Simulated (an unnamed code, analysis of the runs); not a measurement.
# From contact to tunnelling in a linear Sc chain, part 4 of 4

Wanted: the passage from contact to tunnelling in a linear Sc chain.

unnamed code; DFT PBE, plane waves, PAW; relaxation of a chain's period (the session's first sound run).

So far, conductance of the junction (G₀): step 4 (transmission between the leads, stretch of the bond -0.2 Å) 2.48; step 5 (stretch of the bond 0.3 Å) 2.35; step 7 (stretch of the bond 0.7 Å) 1.65; step 8 (stretch of the bond 1.2 Å) 1.12; step 9 (stretch of the bond 1.8 Å) 0.683.

### 11. Transmission, stretch of the bond 2.5 Å

This step: DFT PBE, plane waves, PAW; transmission of a junction in a chain (unnamed code).

The bond is now opened by 2.5 Å, the other bonds kept.

The cell differs from the one that the last finished run ended in (c 37.108 → 37.808 Å).

Input file input.yaml:

```yaml
crystal:
  lattice:
    - [7.5, 0.0, 0.0]
    - [0.0, 7.5, 0.0]
    - [0.0, 0.0, 37.807558315]
  atoms:
    - { symbol: Sc, position: [0.5, 0.5, 0.0], spin: 1.06 }
    - { symbol: Sc, position: [0.5, 0.5, 0.077822971], spin: 1.06 }
    - { symbol: Sc, position: [0.5, 0.5, 0.155645943], spin: 1.06 }
    - { symbol: Sc, position: [0.5, 0.5, 0.233468914], spin: 1.06 }
    - { symbol: Sc, position: [0.5, 0.5, 0.311291885], spin: 1.06 }
    - { symbol: Sc, position: [0.5, 0.5, 0.389114857], spin: 1.06 }
    - { symbol: Sc, position: [0.5, 0.5, 0.533062172], spin: 1.06 }
    - { symbol: Sc, position: [0.5, 0.5, 0.610885143], spin: 1.06 }
    - { symbol: Sc, position: [0.5, 0.5, 0.688708115], spin: 1.06 }
    - { symbol: Sc, position: [0.5, 0.5, 0.766531086], spin: 1.06 }
    - { symbol: Sc, position: [0.5, 0.5, 0.844354057], spin: 1.06 }
    - { symbol: Sc, position: [0.5, 0.5, 0.922177029], spin: 1.06 }
magnetization:
  spin_polarized: true
kpoints:
  mp_grid: { grid: [1, 1, 4] }
scf:
  occupations: { method: fermi_dirac, width: 0.05 }
hamiltonian:
  xc: pbe
output:
  transmission:
    e_range: [-2, 2]
    de: 0.035
    kmesh: [1, 1]
    reduced_basis: true
    leads: [[11, 0]]
  dos: { projected: true, e_range: [-4, 3] }
  write_potential: true
  write_density: true
  volumetric_format: npy
```

Launch:

```bash
$ dft run input.yaml --threads 4 --pin off --max-ram 8192MiB --backend cpu --events-out ev --progress --plain --runs-dir out
```

Numbers of over 12 decimals in the logs are rounded to 6 here.

What it wrote:

```text
[...]
Crystal: 12 atoms, lattice volume = 2126.675 Å³
Basis set: ecut = 420 eV, 41647 PW (Γ)
Bands: 87, of which v1, the nominal top of the filled ones, is band 66 counted from 1 (65 counted from 0)
Symmetry: 16 space group operations
[...]
k-points: 3 of 4
[...]
Starting moments: Σ|m| = 12.72 μB on 12 of 12 sites
[...]
filled         : 7.3 meV under the level at which it is neutral
    channels       : 4.000000e0 up, 1.000000e0 down
[...]
junction   : crystal 0 to crystal 0, -1.47 to 33.39 Å
    transmission   : 3.384827e-1 up, 2.774706e-1 down
[...]
conductance    : 4.2975e13 S/m² at 300 K (4.2954e13 on every other energy)
[...]
resistance     : 1.9090e-2 Ω µm² beyond half of each lead's own
[key lines of the parts left out:]
SCF converged after 32 iterations
Magnetization: 20.1506 μB (76.0753 up, 55.9247 down)
Free energy (F): -25594.710416 eV
Fermi energy:    -1.108694 eV
```

The job ended after 3.1 min (4 threads of Arm Neoverse V1, shared host; peak memory 4.3 GiB).

The transmission by energy, zero at the Fermi level:

```csv
energy (eV),spin up,spin down
-2.00,0.0353,0.00117
-1.90,0.0398,0.00696
-1.79,0.0458,0.0173
-1.69,0.0534,0.0392
-1.58,0.0619,0.0641
-1.48,0.0706,0.0827
-1.37,0.0794,0.113
-1.23,0.0936,0.209
-1.12,0.109,0.332
-1.02,0.130,0.448
-0.92,0.159,0.504
-0.81,0.197,0.525
-0.70,0.239,0.549
-0.60,0.279,0.582
-0.49,0.309,0.602
-0.39,0.319,0.577
-0.28,0.318,0.496
-0.18,0.319,0.394
-0.07,0.327,0.313
-0.01,0.338,0.277
0.07,0.371,0.257
0.17,0.407,0.253
0.28,0.457,0.263
0.38,0.517,0.328
0.48,0.589,0.500
0.59,0.675,0.651
0.69,0.761,1.00
0.80,0.818,0.931
0.91,0.845,0.944
0.94,0.848,0.956
1.01,0.833,1.01
1.11,0.218,1.11
1.19,0.494,0.964
1.22,0.432,0.948
1.32,0.261,0.977
1.36,0.214,0.964
1.47,0,0.920
1.57,0,0.820
1.68,0,0.360
1.78,0,0.519
1.89,0.00857,0.935
1.99,0.0634,0.620
```

The conductance is 0.312 G₀, with 4 spin-up and 1 spin-down channels open in the lead. The conductance is 0.46 times that of the last run that gave one. The lead's Hamiltonian steps by 55.0 meV, which the program calls too much for a lead. The largest term of the program's error estimate is 9 %.

### 12. Transmission between the leads, stretch of the bond 3.3 Å

The bond is now opened by 3.3 Å, the other bonds kept.

The cell differs from the one that the last finished run ended in (c 37.808 → 38.608 Å).

input.yaml, the sections that differ from step 11:

```yaml
crystal:
  lattice:
    - [7.5, 0.0, 0.0]
    - [0.0, 7.5, 0.0]
    - [0.0, 0.0, 38.607558315]
  atoms:
    - { symbol: Sc, position: [0.5, 0.5, 0.0], spin: 1.06 }
    - { symbol: Sc, position: [0.5, 0.5, 0.076210376], spin: 1.06 }
    - { symbol: Sc, position: [0.5, 0.5, 0.152420752], spin: 1.06 }
    - { symbol: Sc, position: [0.5, 0.5, 0.228631127], spin: 1.06 }
    - { symbol: Sc, position: [0.5, 0.5, 0.304841503], spin: 1.06 }
    - { symbol: Sc, position: [0.5, 0.5, 0.381051879], spin: 1.06 }
    - { symbol: Sc, position: [0.5, 0.5, 0.542737745], spin: 1.06 }
    - { symbol: Sc, position: [0.5, 0.5, 0.618948121], spin: 1.06 }
    - { symbol: Sc, position: [0.5, 0.5, 0.695158497], spin: 1.06 }
    - { symbol: Sc, position: [0.5, 0.5, 0.771368873], spin: 1.06 }
    - { symbol: Sc, position: [0.5, 0.5, 0.847579248], spin: 1.06 }
    - { symbol: Sc, position: [0.5, 0.5, 0.923789624], spin: 1.06 }
# magnetization, kpoints, scf, hamiltonian, output: as in step 11
```

What it wrote:

```text
[...]
Crystal: 12 atoms, lattice volume = 2171.675 Å³
Basis set: ecut = 420 eV, 42465 PW (Γ)
Bands: 87, of which v1, the nominal top of the filled ones, is band 66 counted from 1 (65 counted from 0)
Symmetry: 16 space group operations
[...]
k-points: 3 of 4
[...]
Starting moments: Σ|m| = 12.72 μB on 12 of 12 sites
[...]
filled         : 7.4 meV under the level at which it is neutral
    channels       : 4.000000e0 up, 1.000000e0 down
[...]
junction   : crystal 0 to crystal 0, -1.47 to 34.19 Å
    transmission   : 1.149980e-1 up, 8.766550e-2 down
[...]
conductance    : 1.4141e13 S/m² at 300 K (1.4136e13 on every other energy)
[...]
resistance     : 6.6902e-2 Ω µm² beyond half of each lead's own
[key lines of the parts left out:]
SCF converged after 38 iterations
Magnetization: 20.0733 μB (76.0366 up, 55.9634 down)
Free energy (F): -25594.638113 eV
Fermi energy:    -1.141680 eV
```

It took 3.8 min on 4 threads; peak memory 4.4 GiB.

The conductance is 0.103 G₀, with 4 spin-up and 1 spin-down channels open in the lead. The conductance is 0.33 times that of the last run that gave one. The lead's Hamiltonian steps by 58.4 meV, which the program calls too much for a lead. The largest term of the program's error estimate is 9 %.

### 13. The open system, stretch of the bond 4.2 Å

The bond is now opened by 4.2 Å, the other bonds kept.

The cell differs from the one that the last finished run ended in (c 38.608 → 39.508 Å).

input.yaml, the sections that differ from step 12:

```yaml
crystal:
  lattice:
    - [7.5, 0.0, 0.0]
    - [0.0, 7.5, 0.0]
    - [0.0, 0.0, 39.507558315]
  atoms:
    - { symbol: Sc, position: [0.5, 0.5, 0.0], spin: 1.06 }
    - { symbol: Sc, position: [0.5, 0.5, 0.074474269], spin: 1.06 }
    - { symbol: Sc, position: [0.5, 0.5, 0.148948538], spin: 1.06 }
    - { symbol: Sc, position: [0.5, 0.5, 0.223422807], spin: 1.06 }
    - { symbol: Sc, position: [0.5, 0.5, 0.297897076], spin: 1.06 }
    - { symbol: Sc, position: [0.5, 0.5, 0.372371345], spin: 1.06 }
    - { symbol: Sc, position: [0.5, 0.5, 0.553154386], spin: 1.06 }
    - { symbol: Sc, position: [0.5, 0.5, 0.627628655], spin: 1.06 }
    - { symbol: Sc, position: [0.5, 0.5, 0.702102924], spin: 1.06 }
    - { symbol: Sc, position: [0.5, 0.5, 0.776577193], spin: 1.06 }
    - { symbol: Sc, position: [0.5, 0.5, 0.851051462], spin: 1.06 }
    - { symbol: Sc, position: [0.5, 0.5, 0.925525731], spin: 1.06 }
# magnetization, kpoints, scf, hamiltonian, output: as in step 12
```

What it wrote:

```text
[...]
Crystal: 12 atoms, lattice volume = 2222.300 Å³
Basis set: ecut = 420 eV, 43413 PW (Γ)
Bands: 87, of which v1, the nominal top of the filled ones, is band 66 counted from 1 (65 counted from 0)
Symmetry: 16 space group operations
[...]
k-points: 3 of 4
[...]
Starting moments: Σ|m| = 12.72 μB on 12 of 12 sites
[...]
filled         : 7.1 meV under the level at which it is neutral
    channels       : 4.000000e0 up, 1.000000e0 down
[...]
junction   : crystal 0 to crystal 0, -1.47 to 35.09 Å
    transmission   : 2.894698e-2 up, 2.158871e-2 down
[...]
conductance    : 3.5307e12 S/m² at 300 K (3.5296e12 on every other energy)
[...]
resistance     : 2.7952e-1 Ω µm² beyond half of each lead's own
[key lines of the parts left out:]
SCF converged after 36 iterations
Magnetization: 20.0530 μB (76.0265 up, 55.9735 down)
Free energy (F): -25594.612786 eV
Fermi energy:    -1.179311 eV
```

Wall time 3.6 min (4 threads); peak memory 4.5 GiB.

Transmission against energy, zero at the Fermi level:

```csv
energy (eV),spin up,spin down
-2.00,9.5e-4,3.7e-5
-1.90,0.00111,1.9e-4
-1.79,0.00134,5.2e-4
-1.69,0.00164,0.00136
-1.58,0.00200,0.00237
-1.48,0.00239,0.00308
-1.37,0.00281,0.00431
-1.23,0.00353,0.00892
-1.12,0.00435,0.0165
-1.02,0.00560,0.0265
-0.92,0.00750,0.0333
-0.81,0.0103,0.0374
-0.70,0.0139,0.0425
-0.60,0.0179,0.0495
-0.49,0.0215,0.0544
-0.39,0.0238,0.0510
-0.28,0.0247,0.0404
-0.18,0.0253,0.0301
-0.07,0.0268,0.0237
-0.01,0.0289,0.0216
0.07,0.0323,0.0209
0.17,0.0391,0.0225
0.28,0.0488,0.0262
0.38,0.0615,0.0343
0.48,0.0779,0.0619
0.59,0.101,0.0971
0.69,0.133,0.138
0.80,0.167,0.170
0.91,0.195,0.210
0.97,0.207,0.233
1.01,0.206,0.244
1.11,0.0220,0.271
1.22,0.0145,0.294
1.32,0.926,0.330
1.36,0.838,0.339
1.47,0,0.340
1.57,0,0.256
1.68,0,0.0802
1.78,0,0.190
1.89,4.7e-4,0.709
1.99,0.00394,0.676
```

The conductance is 0.0256 G₀, with 4 spin-up and 1 spin-down channels open in the lead. The conductance is 0.25 times that of the last run that gave one. The lead's Hamiltonian steps by 59.5 meV, which the program calls too much for a lead. The largest term of the program's error estimate is 8 %.

### 14. The series together

Times are for 4 threads of Arm Neoverse V1, shared host. The runs compared:

```csv
no.,stretch of the bond (Å),conductance at 300 K (G₀),time,memory (GiB)
1,-0.2,2.479,1.9 min,4.0
2,0.3,2.354,2.1 min,4.1
3,0.7,1.650,2.3 min,4.1
4,1.2,1.122,2.2 min,4.2
5,1.8,0.6829,2.4 min,4.2
6,2.5,0.3120,3.1 min,4.3
7,3.3,0.1027,3.8 min,4.4
8,4.2,0.02563,3.6 min,4.5
```

The runs together, line spin up. Transmission, spin up against energy, zero at the Fermi level:

```csv
energy (eV),-0.2,0.3,1.2,1.8,3.3,4.2
-2.0000,0.995,0.974,0.426,0.143,0.00669,9.5e-4
-1.7550,0.996,0.981,0.505,0.186,0.00956,0.00143
-1.5100,0.997,0.987,0.587,0.242,0.0142,0.00225
-1.2650,0.998,0.989,0.657,0.302,0.0197,0.00332
-0.9850,0.998,0.992,0.739,0.404,0.0335,0.00615
-0.7400,2.49,2.08,0.853,0.533,0.0626,0.0126
-0.4950,3.22,2.88,1.08,0.656,0.0968,0.0215
-0.2500,3.54,3.23,1.13,0.670,0.104,0.0249
-0.0050,3.56,3.27,1.17,0.705,0.115,0.0289
0.2050,5.52,5.12,1.81,0.922,0.156,0.0421
0.2400,5.48,5.01,1.58,0.872,0.165,0.0453
0.4850,5.50,4.94,1.41,0.957,0.256,0.0779
0.5550,5.57,4.85,1.40,0.991,0.294,0.0923
0.6950,5.34,4.06,1.25,1.02,0.391,0.133
0.7650,3.39,2.51,1.14,1.01,0.439,0.156
1.0100,1.82,1.61,1.04,0.990,0.509,0.206
1.1850,0.933,0.939,0.983,0.935,0.102,0.0175
1.2550,0.902,0.600,0.0554,0.00926,3.2e-4,0.00424
1.2900,1.30,1.04,0.213,0.176,0.395,0.876
1.5000,0,0,0,0,0,0
1.7450,0,0,0,0,0,0
```

### 15. Fit

This step: exponential fit of the tunnelling conductance (analysis of the runs above).

A straight line through the logarithm tests for exponential decay.

Table of conductance of the junction by stretch of one bond:

```csv
stretch of one bond (Å),conductance of the junction (G₀)
1.800,0.683
2.500,0.312
3.300,0.103
4.200,0.0256
```

Least-squares line through the logarithm of the conductance of the junction (ln values against stretch of one bond). The fit:

```csv
slope,intercept,r.m.s. residual,points
-1.375,2.185,0.08263,4
```

By hand, from the two widest gaps: β = ln(0.103 / 0.0256) / 0.9 Å = 1.54 per Å. With G ∝ exp(−2κd), κ = 0.771 Å⁻¹, and a flat barrier of ħ²κ²/2m = 3.81 eV·Å² × κ² = 2.26 eV would give it.

### 16. The same system on other settings

This step: DFT PBE, plane waves, PAW; transmission of a junction in a chain; changed: output.transmission.e_range = [0, 2], output.transmission.de = 0.05 (unnamed code).

The atoms of the transmission run (1.2 Å) are kept and the input is varied, to see whether the result depends on it.

Input file input.yaml:

```yaml
crystal:
  lattice:
    - [7.5, 0.0, 0.0]
    - [0.0, 7.5, 0.0]
    - [0.0, 0.0, 36.507558315]
  atoms:
    - { symbol: Sc, position: [0.5, 0.5, 0.0], spin: 1.06 }
    - { symbol: Sc, position: [0.5, 0.5, 0.080594175], spin: 1.06 }
    - { symbol: Sc, position: [0.5, 0.5, 0.161188349], spin: 1.06 }
    - { symbol: Sc, position: [0.5, 0.5, 0.241782524], spin: 1.06 }
    - { symbol: Sc, position: [0.5, 0.5, 0.322376698], spin: 1.06 }
    - { symbol: Sc, position: [0.5, 0.5, 0.402970873], spin: 1.06 }
    - { symbol: Sc, position: [0.5, 0.5, 0.516434953], spin: 1.06 }
    - { symbol: Sc, position: [0.5, 0.5, 0.597029127], spin: 1.06 }
    - { symbol: Sc, position: [0.5, 0.5, 0.677623302], spin: 1.06 }
    - { symbol: Sc, position: [0.5, 0.5, 0.758217476], spin: 1.06 }
    - { symbol: Sc, position: [0.5, 0.5, 0.838811651], spin: 1.06 }
    - { symbol: Sc, position: [0.5, 0.5, 0.919405825], spin: 1.06 }
magnetization:
  spin_polarized: true
kpoints:
  mp_grid: { grid: [1, 1, 4] }
scf:
  occupations: { method: fermi_dirac, width: 0.05 }
hamiltonian:
  xc: pbe
output:
  transmission:
    e_range: [0, 2]
    de: 0.05
    kmesh: [1, 1]
    reduced_basis: true
    leads: [[11, 0]]
  dos: { projected: true, e_range: [-4, 3] }
  write_potential: true
  write_density: true
  volumetric_format: npy
```

What it wrote:

```text
[...]
Crystal: 12 atoms, lattice volume = 2053.550 Å³
Basis set: ecut = 420 eV, 40131 PW (Γ)
Bands: 87, of which v1, the nominal top of the filled ones, is band 66 counted from 1 (65 counted from 0)
Symmetry: 16 space group operations
[...]
k-points: 3 of 4
[...]
Starting moments: Σ|m| = 12.72 μB on 12 of 12 sites
[...]
SCF iter   1: F=—  HF=-25592.501163 eV  |F-HF|=—  |Δ(HF+E_count)|=         —  Δρ=1.51e-2 (↑1.51e-2 ↓7.13e-3)  dr2=2.02e1  dr2_m=6.84e-1  M=14.909 μB ∫|m|=14.910 μB  β_m=0.30  ethr=3.10e-3  ⟨swp⟩=9.2  Hψ=1990  notcnv=0
[...]
SCF iter  15: F=-25595.057305 eV  HF=-25595.057305 eV  |F-HF|=5.09e-11  |Δ(HF+E_count)|=   2.53e-8  Δρ=2.94e-7 (↑2.94e-7 ↓2.08e-7)  dr2=4.68e-9  dr2_m=5.61e-10  M=20.560 μB ∫|m|=20.560 μB  ethr=7.58e-11  ⟨swp⟩=2.5  Hψ=1007  notcnv=0
SCF 1 converged in 15 iterations: F = -25595.057305 eV  dr2 = 4.68e-9
[...]
transmission: 92 of 552 steps passed
transmission: 138 of 552 steps passed
[...]
transmission: 552 of 552 steps passed
[...]
SCF converged after 15 iterations
Magnetization: 20.5604 μB (76.2802 up, 55.7198 down)
Absolute magnetization: 20.5604 μB (∫|ρ↑−ρ↓|, with the PAW one-centre terms)
[...]
Per-site moments (μB) at R_I (Å): [(1.059004, 1.213697), (1.073788, 1.213697), (1.051532, 1.213697), (1.069602, 1.213697), (1.060950, 1.213697), (1.010117, 1.213697), (1.010117, 1.213697), (1.060950, 1.213697), (1.069602, 1.213697), (1.051532, 1.213697), (1.073788, 1.213697), (1.059004, 1.213697)]
Free energy (F): -25595.057305 eV
[...]
Internal energy: -25594.786473 eV  (E = F + TS)
E sigma→0 (E₀):  -25594.921889 eV
Entropy (-TS):   -0.270832 eV (-22.569 meV/atom)
Fermi energy:    -1.027176 eV
[...]
--- Band table (eV; the first three rows and the last of 6) ---
  k-point 0 ↑: bands = [... 62 lower, -1.6188, -1.6021, -1.6021, -1.5267, -1.4934, -1.4934, -1.4440, -1.3440, ... 31 higher]
  k-point 1 ↑: bands = [... 62 lower, -1.6149, -1.6149, -1.5260, -1.4766, -1.4766, -1.4528, -1.4427, -1.3305, ... 31 higher]
  k-point 2 ↑: bands = [... 62 lower, -1.6266, -1.6266, -1.5241, -1.4599, -1.4599, -1.4567, -1.3220, -1.3138, ... 31 higher]
  k-point 2 ↓: bands = [... 62 lower, -0.5153, -0.4959, -0.4959, -0.4377, -0.4258, -0.4080, -0.4080, -0.3444, ... 31 higher]
--- Transmission ---
  basis      : 497 plane waves across, 46 finite elements along
  points     : 1, standing for a mesh of 1 x 1
[...]
channels       : 5.000000e0 up, 1.000000e0 down
    conductance    : none, the energies end too early or step too widely for 300 K: set another output.transmission.e_range or a lower de, or, where they end at an eighth of basis.ecutwfc, a higher one
  junction   : crystal 0 to crystal 0, -1.47 to 32.09 Å
    transmission   : 1.183391e0 up, 9.350634e-1 down
[...]
```

Wall time 2.4 min (4 threads); peak memory 4.2 GiB.

Numbers from this step:

```yaml
energy_at_zero_smearing: -25594.9219 eV
total_moment: 20.56 μB
absolute_moment: 20.56 μB
transmission_at_the_energy_nearest_the_fermi_level_spin_up: 1.183
transmission_at_the_energy_nearest_the_fermi_level_spin_down: 0.9351
channels_at_the_energy_nearest_the_fermi_level_spin_up: 5
step_of_the_lead_s_hamiltonian: 40.3 meV
```

Transmission against energy, zero at the Fermi level:

```csv
energy (eV),spin up,spin down
0.000,1.18,0.935
0.050,1.59,0.915
0.100,1.54,0.896
0.150,1.50,0.881
0.200,1.85,0.869
0.250,1.56,0.861
0.300,1.49,0.859
0.400,1.41,1.01
0.450,1.43,1.12
0.500,1.41,1.19
0.550,1.40,1.28
0.600,1.36,1.38
0.650,1.30,1.47
0.700,1.24,2.47
0.750,1.15,2.45
0.800,1.12,2.97
0.850,1.09,2.62
0.900,1.07,2.11
0.950,1.06,1.99
1.050,1.02,2.66
1.100,0.589,2.88
1.150,0.699,2.48
1.200,0.839,1.83
1.250,0.0364,1.51
1.300,0.224,1.49
1.350,0.197,1.50
1.400,0,1.11
1.450,0,1.09
1.500,0,1.08
1.550,0,1.08
1.600,0,1.06
1.700,0,0.826
1.750,0,0.805
1.800,0,0.807
1.850,0.00514,0.837
1.900,0.0957,0.898
1.950,0.250,0.974
2.000,0.421,0.991
```

It took 2.4 min against 2.2 min for the run it varies; the program gives no conductance for this window, step and temperature, so that result is lost.

The two runs compared:

```csv
quantity,this run,the run it varies,difference
"transmission at the energy nearest the Fermi level, spin up",1.1834,1.1745,0.00894
"transmission at the energy nearest the Fermi level, spin down",0.93506,0.93706,-0.00200
```

### 17. The same system on other settings

This step: DFT PBE, plane waves, PAW; transmission of a junction in a chain; changed: scf.mixing = {"algorithm": "broyden", "beta": 1.5, "ndim": 1, "preconditioner": "none"}, scf.max_iter = 50 (unnamed code).

The input of the transmission run (1.2 Å) is made doubtful on purpose.

Edit input.yaml of step 16 so:

```diff
@@ -24,2 +24,4 @@
   occupations: { method: fermi_dirac, width: 0.05 }
+  mixing: { algorithm: broyden, beta: 1.5, ndim: 1, preconditioner: none }
+  max_iter: 50
 hamiltonian:
@@ -28,4 +30,4 @@
   transmission:
-    e_range: [0, 2]
-    de: 0.05
+    e_range: [-2, 2]
+    de: 0.035
     kmesh: [1, 1]
```

What it wrote:

```text
Error: invalid value for `scf.mixing.beta`: must be finite and in (0, 1]; got 1.5
```

Wall time 0.03 s (4 threads); peak memory 0.031 GiB.

The program refused the input before any cycle.

The program's message: “Error: invalid value for `scf.mixing.beta`: must be finite and in (0, 1]; got 1.5”

The change that led to it: scf.mixing.

### 18. What came out

```
conductance, bond stretched by -0.2 Å      : 2.48 G₀
conductance, bond stretched by 0.3 Å       : 2.35 G₀
conductance, bond stretched by 0.7 Å       : 1.65 G₀
conductance, bond stretched by 1.2 Å       : 1.12 G₀
conductance, bond stretched by 1.8 Å       : 0.683 G₀
conductance, bond stretched by 2.5 Å       : 0.312 G₀
conductance, bond stretched by 3.3 Å       : 0.103 G₀
conductance, bond stretched by 4.2 Å       : 0.0256 G₀
mean slope of −ln G over the 4 widest gaps : 1.38 per Å, one decade in 1.67 Å
```

**Reading.** The conductance falls from 2.48 G₀ to 0.0256 G₀ as the bond goes from -0.2 to 4.2 Å of stretch. The fit over the 4 widest gaps begins near contact or bends, so its slope of 1.38 per Å is a mean and no vacuum decay constant. The other bonds were kept at the relaxed length, so the jump to contact of a real chain is absent. Transport is coherent and elastic here: the atoms are frozen, so scattering by vibrations plays no part. No search over magnetic orders was made; another may lie lower. In 7 runs the program finds the step of the lead's Hamiltonian too large, so longer leads may change the transmission. For the perfect chain only parallel moments were started; its antiparallel and spiral orders were not tested. Conductances of a perfect chain off the multiples of half a G0 come from band edges within the thermal window; the square box also splits pairs of bands that an isolated chain keeps degenerate, which moves such edges. The lead's cell of one atom keeps the chain straight and evenly spaced; a zigzag or dimerised form may lie lower.

[Logs are printed without paths, hosts, clocks, repeated set-up lines and the standing remarks that a program may print on its own settings, such as how far it seeks lower states.]

[Hosts, paths, dates, database ids (printed as entryN), source tags and the programs' standing remarks are cut or masked in the printed files.]
